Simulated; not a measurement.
### Simulated STM of W(100)-(2x1)-O, hollow site

The cell holds 11 atoms: 10 W and 1 O. Cell: a = 6.320 Å, b = 3.160 Å, c = 23.963 Å, α = 90.0°, β = 90.0°, γ = 90.0°. Vacuum lies along c.

| Property | Result |
| --- | --- |
| method | plane-wave DFT, PBE, built-in PAW; Tersoff-Hamann images (and 1 further level or step) |
| program | unnamed code |
| settings of one run | cutoff 420 eV, 10×20×1 k-mesh, Fermi-Dirac occupations, smearing width 0.05 eV, surface W(100)-(2x1)-O, hollow site, biases (-0.1, -0.5, -1, 0.1, 0.5, 1) V, heights (2.5, 4) Å, PAW set soft 2 |
| cost | 4 runs, 9.8 min in all on 4 threads of Arm Neoverse V1, shared host (the runs of this entry) |
| notes | The program’s warnings: xc potential rough in thin density. Windows of 0.1 eV or less hold few states of the mesh, so their images are sensitive to sampling. The in-plane cell was held at the value typed in, not relaxed. Spin-orbit coupling is left out, which matters for the bands of elements this heavy. |
| work function | 4.08 eV |
| filled states, sample bias -0.1 V, setpoint the mean density at 4 Å | corrugation 0.80 Å, highest 1.4 Å off the nearest upper atom (W) |
| filled states, sample bias -0.5 V, setpoint the mean density at 4 Å | corrugation 0.78 Å, highest 1.4 Å off the nearest upper atom (W) |
| filled states, sample bias -1 V, setpoint the mean density at 4 Å | corrugation 0.73 Å, highest 1.4 Å off the nearest upper atom (W) |
| empty states, sample bias +0.1 V, setpoint the mean density at 4 Å | corrugation 0.90 Å, highest 1.4 Å off the nearest upper atom (W) |
| empty states, sample bias +0.5 V, setpoint the mean density at 4 Å | corrugation 0.85 Å, highest 1.4 Å off the nearest upper atom (W) |
| empty states, sample bias +1 V, setpoint the mean density at 4 Å | corrugation 0.58 Å, highest 1.4 Å off the nearest upper atom (W) |

The bright spots lie over a site between the upper atoms in the filled states and over a site between the upper atoms in the empty states, with corrugations from 0.58 to 0.90 Å. Between 3 and 5 Å the density falls as exp(−2κz) with κ from 1.01 to 1.08 Å⁻¹, so the current drops by a factor of 7.5 to 8.6 per ångström.

[Hosts, paths, dates, database ids (printed as entryN), source tags and the programs' standing remarks are cut or masked in the printed files.]
